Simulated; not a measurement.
# Changed inputs in constrained RPA: PtSe2 (1T sheet), part 2 of 2

What does U in PtSe2 (1T sheet) depend on besides the window?

Constrained RPA on PBE, plane waves, PAW.

So far. Step 2 (Base: Pt t2g + anion p, bands v9 to v1, 6×6×1 mesh …): On the Pt t2g shell, screening brings the on-site interaction from 15.1 eV down to U = 3.30 eV. Step 3 (Changed: 3×3×1 mesh): On the Pt t2g shell, screening brings the on-site interaction from 15.1 eV down to U = 3.61 eV.

### 6. Changed: sums without a band count

Contents of input.yaml:

```yaml
crystal:
  lattice:
    - [0.0, 2.65164744, 2.65164744]
    - [2.65164744, -2.65164744, 0.0]
    - [17.33064614, 17.33064614, -17.33064614]
  atoms:
    - { symbol: Pt, position: [0.0, 0.0, 0.3182933598] }
    - { symbol: Se, position: [0.3333333333, 0.6666666667, 0.3617919355] }
    - { symbol: Se, position: [0.6666666667, 0.3333333333, 0.2747947841] }
  periodic: [true, true, false]
kpoints:
  mp_grid: { grid: [6, 6, 1] }
hamiltonian:
  xc: pbe
scf:
  occupations: { method: gaussian, width: 0.08 }
  n_extra_bands: 19
  max_iter: 150
  lower_state_search: "off"
output:
  crpa:
    kmesh: [6, 6, 1]
    target_bands: [v9, v1]
    projections:
      - { species: Pt, l: d, shell: 5, orbitals: [dxz, dyz, dxy] }
      - { species: Se, l: p, shell: 4 }
    accuracy: sum_over_states
```

Started as:

```
$ dft run input.yaml --threads 4 --pin off --max-ram 14745MiB --backend cpu --events-out ev --progress --plain --runs-dir out
```

Numbers of over 12 decimals in the logs are rounded to 6 here.

The program printed:

```text
Error: 2 input errors — fix all and re-run
  1. invalid value for `output.crpa.n_empty_bands`: is left out, and the sums over bands alone (accuracy: sum_over_states under output.crpa) have no default for it, since their result follows it; type one, or take accuracy: low, medium or high under output.crpa
  2. invalid value for `output.crpa.ecut_chi`: is left out, and the sums over bands alone (accuracy: sum_over_states under output.crpa) have no default for it, since their result follows it; type one, or take accuracy: low, medium or high under output.crpa
```

It took 0.05 s on 4 threads of Arm Neoverse V1, shared host; peak memory 0.078 GiB.

The program refused the input before any cycle.

The program's message: “Error: 2 input errors — fix all and re-run”

The fault put into this input: sums without a band count.

### 7. Changed: strain +3%

The cell differs from the one that the last finished run ended in (a 3.750 → 3.862 Å, b 3.750 → 3.862 Å).

input.yaml, as its differences from that of step 6:

```diff
@@ -2,4 +2,4 @@
   lattice:
-    - [0.0, 2.65164744, 2.65164744]
-    - [2.65164744, -2.65164744, 0.0]
+    - [0.0, 2.7311968632, 2.7311968632]
+    - [2.7311968632, -2.7311968632, 0.0]
     - [17.33064614, 17.33064614, -17.33064614]
@@ -26,2 +26,8 @@
       - { species: Se, l: p, shell: 4 }
-    accuracy: sum_over_states
+  local_orbitals:
+    kmesh: [12, 12, 1]
+    orbitals:
+      - { species: Pt, l: d, shell: 5, orbitals: [dxz, dyz, dxy] }
+      - { species: Se, l: p, shell: 4 }
+    window: { bands: [v9, v1] }
+    seedname: lo
```

The program printed:

```text
[...]
Crystal: 3 atoms, lattice volume = 387.831 Å³
Basis set: ecut = 420 eV, 7661 PW (Γ)
Bands: 44, of which v1, the nominal top of the filled ones, is band 25 counted from 1 (24 counted from 0)
Symmetry: 12 space group operations
[...]
k-points: 7 of 36
[...]
screened: U = 2.4424 eV, U' = 1.5697 eV, J = 0.2215 eV
      screened, to within: U = 5.8e-3 eV, U' = 5.8e-3 eV, J = 8.4e-4 eV
      bare: V = 10.0240 eV, V' = 7.9998 eV, J = 0.4006 eV
    Site 2, 4P, 3 of 3 p orbitals (Wannier functions 7, 8, 9; wannier90's mr 1, 2, 3):
      screened: U = 2.4424 eV, U' = 1.5697 eV, J = 0.2215 eV
      screened, to within: U = 5.8e-3 eV, U' = 5.8e-3 eV, J = 8.4e-4 eV
      bare: V = 10.0240 eV, V' = 7.9998 eV, J = 0.4006 eV
[...]
[key lines of the parts left out:]
SCF converged after 7 iterations
Free energy (F): -23462.262348 eV
Fermi energy:    -5.007077 eV
```

It took 13 min on 4 threads; peak memory 2.3 GiB.

This step gave:

```yaml
u: 3.197 eV
u_prime_inter_orbital: 2.292 eV
j: 0.4368 eV
bare_v: 15.12 eV
bare_j: 0.6289 eV
stated_bound_on_u: 0.008065 eV
u_over_bare_v: 0.2114
electrons_in_the_window: 18
head_of_the_constrained_inverse_dielectric_matrix: 0.4649
least_eigenvalue_of_the_projection_s_overlap: 0.2541
target_functions: 9
bands_in_the_sums: 50
r_m_s_miss_of_the_model_bands: 0.002338 eV
width_of_the_target_bands: 5.570 eV
weight_of_the_projected_orbitals_in_the_window: 0.9425
```

On the Pt t2g shell, screening brings the on-site interaction from 15.1 eV down to U = 3.20 eV.

### 8. Changed: LDA

This step: constrained RPA on LDA, plane waves, PAW.

input.yaml, the sections that differ from step 7:

```yaml
crystal:
  lattice:
    - [0.0, 2.65164744, 2.65164744]
    - [2.65164744, -2.65164744, 0.0]
    - [17.33064614, 17.33064614, -17.33064614]
  atoms:
    - { symbol: Pt, position: [0.0, 0.0, 0.3182933598] }
    - { symbol: Se, position: [0.3333333333, 0.6666666667, 0.3617919355] }
    - { symbol: Se, position: [0.6666666667, 0.3333333333, 0.2747947841] }
  periodic: [true, true, false]
hamiltonian:
  xc: lda
output:
  crpa:
    kmesh: [6, 6, 1]
    target_bands: [v9, v1]
    projections:
      - { species: Pt, l: d, shell: 5, orbitals: [dxz, dyz, dxy] }
      - { species: Se, l: p, shell: 4 }
# kpoints, scf: as in step 7
```

The program printed:

```text
[...]
Crystal: 3 atoms, lattice volume = 365.567 Å³
Basis set: ecut = 420 eV, 7157 PW (Γ)
Bands: 44, of which v1, the nominal top of the filled ones, is band 25 counted from 1 (24 counted from 0)
Symmetry: 12 space group operations
[...]
k-points: 7 of 36
[...]
screened: U = 2.4808 eV, U' = 1.6045 eV, J = 0.2297 eV
      screened, to within: U = 5.4e-3 eV, U' = 5.4e-3 eV, J = 8.1e-4 eV
      bare: V = 10.1121 eV, V' = 8.1123 eV, J = 0.4150 eV
    Site 2, 4P, 3 of 3 p orbitals (Wannier functions 7, 8, 9; wannier90's mr 1, 2, 3):
      screened: U = 2.4808 eV, U' = 1.6045 eV, J = 0.2297 eV
      screened, to within: U = 5.4e-3 eV, U' = 5.4e-3 eV, J = 8.1e-4 eV
      bare: V = 10.1121 eV, V' = 8.1123 eV, J = 0.4150 eV
[...]
[key lines of the parts left out:]
SCF converged after 7 iterations
Free energy (F): -23012.425004 eV
Fermi energy:    -5.174765 eV
```

Wall time 12 min (4 threads); peak memory 2.2 GiB; 49 min of CPU time.

This step gave:

* U: 3.228 eV
* U prime (inter-orbital): 2.328 eV
* J: 0.4350 eV
* bare V: 15.07 eV
* bare J: 0.6255 eV
* stated bound on U: 0.007368 eV
* U over bare V: 0.2142
* electrons in the window: 18
* head of the constrained inverse dielectric matrix: 0.4606
* least eigenvalue of the projection's overlap: 0.2422
* target functions: 9
* bands in the sums: 50
* width of the target bands: 6.000 eV
* weight of the projected orbitals in the window: 0.9403

On the Pt t2g shell, screening brings the on-site interaction from 15.1 eV down to U = 3.23 eV.

### 9. Side by side

Times are wall times on 4 threads of Arm Neoverse V1, shared host, good to a factor of about two.

| run | bare V (eV) | U (eV) | J (eV) | bound on U (eV) | width (eV) | time |
| --- | --- | --- | --- | --- | --- | --- |
| target window | 15.13 | 3.295 | 0.438 | 0.0078 | 5.97 | 13 min |
| 3×3×1 mesh | 15.14 | 3.615 | 0.437 | 0.0090 | 5.97 | 1.9 min |
| strain +3% | 15.12 | 3.197 | 0.437 | 0.0081 | 5.57 | 13 min |
| LDA | 15.07 | 3.228 | 0.435 | 0.0074 | 6.00 | 12 min |

### 10. Summary of results

- target window: U 3.30 eV, J 0.44 eV
- 3×3×1 mesh: U 3.61 eV, J 0.44 eV
- strain +3%: U 3.20 eV, J 0.44 eV
- LDA: U 3.23 eV, J 0.43 eV

3×3×1 mesh moves U by +0.32 eV at 0.15 times the time. Strain +3% moves U by −0.10 eV. LDA moves U by −0.07 eV. The printed bound covers the solver alone, not the mesh, and no denser mesh than the base was run. The parent state is non-magnetic and the interaction static (zero frequency); U depends on the window and the orbitals, so it belongs to this model alone. Spin-orbit coupling, which is strong for atoms this heavy, is left out. A window that holds the anion p bands defines a model with explicit ligands; its U belongs to that model and is not the U of DFT+U.

[Paths, hosts, dates, memory and timing lines, banners, echoed tables and standing remarks are left out of the program output.]

[Logs are printed without paths, hosts, clocks, repeated set-up lines and the standing remarks that a program may print on its own settings, such as how far it seeks lower states.]

[Runs of the session that timed out or met a known fault of the program may be left out.]

[Hosts, paths, dates, database ids (printed as entryN), source tags and the programs' standing remarks are cut or masked in the printed files.]
